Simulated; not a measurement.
# Band edges and screening of W₂C MXenes

How do lattice constant, gap, band edges against the vacuum and out-of-plane screening change with the termination?

Set-up. Plane waves with PAW datasets (the program's set soft_2), PBE with D3(BJ) or D4 dispersion as listed, spin-polarised where a moment is listed. Cell and atoms are relaxed, then single points with 18 Å of vacuum and a dipole correction give the bands along the symmetry path and the vacuum levels; the slope of the dipole p over the fields up to 0.1 V/Å along the normal (atoms held, so electronic screening alone; stronger fields, where run, are left out of the fit) is quoted as p/(ε₀AE), the thickness of a perfect conductor with the same dipole.

Results:

```tsv
layer	upper / lower face	dispersion	moment (μB a cell)	a (Å)	gap (eV)	ionisation energy (eV)	affinity (eV)	work function (eV)	vacuum step (eV)	outer atoms apart (Å)	equivalent conductor (Å)
W2CO2 MXene	O / O	D3	-	3.10	none	-	-	5.86	0.00	4.49	5.46
W2COS MXene	O / S	D3	-	3.16	none	-	-	5.76	+0.84	4.95	6.44
W2CS2 MXene	S / S	D3	-	3.24	none	-	-	5.05	0.00	5.38	7.33
W2CF2 MXene	F / F	D3	-	3.29	none	-	-	4.34	0.00	4.56	5.04
W2CCl2 MXene	Cl / Cl	D3	-	3.35	none	-	-	3.96	0.00	5.45	6.98
```

**Reading.** The rows are sorted by lattice constant, from 3.10 Å (W2CO2 MXene) to 3.35 Å (W2CCl2 MXene). Not one of the 5 layers has a gap over 0.05 eV. The equivalent conductor thickness less the distance between the outer atoms runs from +0.5 to +1.9 Å. The work functions of the gapless layers run from 3.96 eV (W2CCl2 MXene) to 5.86 eV (W2CO2 MXene). W2COS MXene carries a dipole and a step between the vacuum levels, 0.84 eV.

Caveats: The layers are built from prototypes, and no phonons were run to test their stability; OH-capped layers and open-shell layers run without spin are not listed. Spin-orbit coupling is left out. In the rows with elements from Sb on, spin-orbit coupling can change gaps by tenths of an eV. The terminations sit over the metal atoms of the far layer; the site over carbon or nitrogen, which some of these compounds prefer, was not run. Edges and work functions are for the upper face; the vacuum step is the upper vacuum level less the lower. The table is a selection: not every member that was run is listed.

Measured cost of this study's runs, whether or not they are used above (5 atoms, cutoff 420 eV), on shared hosts:

| run | level | formula | k-mesh | hardware | runs | wall time |
| --- | --- | --- | --- | --- | --- | --- |
| cell relaxation | PBE-D3(BJ) | W2CO2 | 12×12×1 | 4 threads of Arm Neoverse V1 | 1 | 28 s |
| SCF, bands and DOS | PBE-D3(BJ) | W2CO2 | 18×18×1 | 4 threads of Arm Neoverse V1 | 2 | 25 to 26 s each |
| SCF and bands | PBE-D3(BJ) | W2CO2 | 18×18×1 | 4 threads of Arm Neoverse V1 | 4 | 10 to 11 s each |
| SCF and bands | PBE, spin-orbit | W2CO2 | 12×12×1 | 4 threads of Arm Neoverse V1 | 2 | 37 to 49 s each |
| cell relaxation | PBE-D3(BJ) | W2CSO | 12×12×1 | 2 threads of Intel Xeon Platinum 8375C at 2.90GHz (Ice Lake) | 1 | 2.1 min |
| SCF, bands and DOS | PBE-D3(BJ) | W2CSO | 18×18×1 | 2 threads of Intel Xeon Platinum 8375C at 2.90GHz (Ice Lake) | 1 | 18 s |
| SCF and bands | PBE-D3(BJ) | W2CSO | 18×18×1 | 2 threads of Intel Xeon Platinum 8375C at 2.90GHz (Ice Lake) | 2 | 20 to 21 s each |
| cell relaxation | PBE-D3(BJ) | W2CS2; W2CCl2 | 12×12×1 | 2 threads of Arm Neoverse V2 | 2 | 55 s to 1.8 min each |
| SCF, bands and DOS | PBE-D3(BJ) | W2CS2; W2CCl2 | 18×18×1 | 2 threads of Arm Neoverse V2 | 2 | 17 to 22 s each |
| SCF and bands | PBE-D3(BJ) | W2CS2; W2CCl2 | 18×18×1 | 2 threads of Arm Neoverse V2 | 4 | 17 to 23 s each |
| cell relaxation | PBE-D3(BJ) | W2CF2 | 12×12×1 | 4 threads of Arm Neoverse V2 | 1 | 36 s |
| SCF, bands and DOS | PBE-D3(BJ) | W2CF2 | 18×18×1 | 4 threads of Arm Neoverse V2 | 2 | 25 to 26 s each |
| SCF and bands | PBE-D3(BJ) | W2CF2 | 18×18×1 | 4 threads of Arm Neoverse V2 | 4 | 11 to 12 s each |
| relaxation of atoms | PBE-D3(BJ) | W2CF2 | 12×12×1 | 4 threads of Arm Neoverse V2 | 2 | 14 s each |
| SCF and bands | PBE, spin-orbit | W2CF2 | 12×12×1 | 4 threads of Arm Neoverse V2 | 2 | 42 to 53 s each |

[Logs are printed without paths, hosts, clocks, repeated set-up lines and the standing remarks that a program may print on its own settings, such as how far it seeks lower states.]
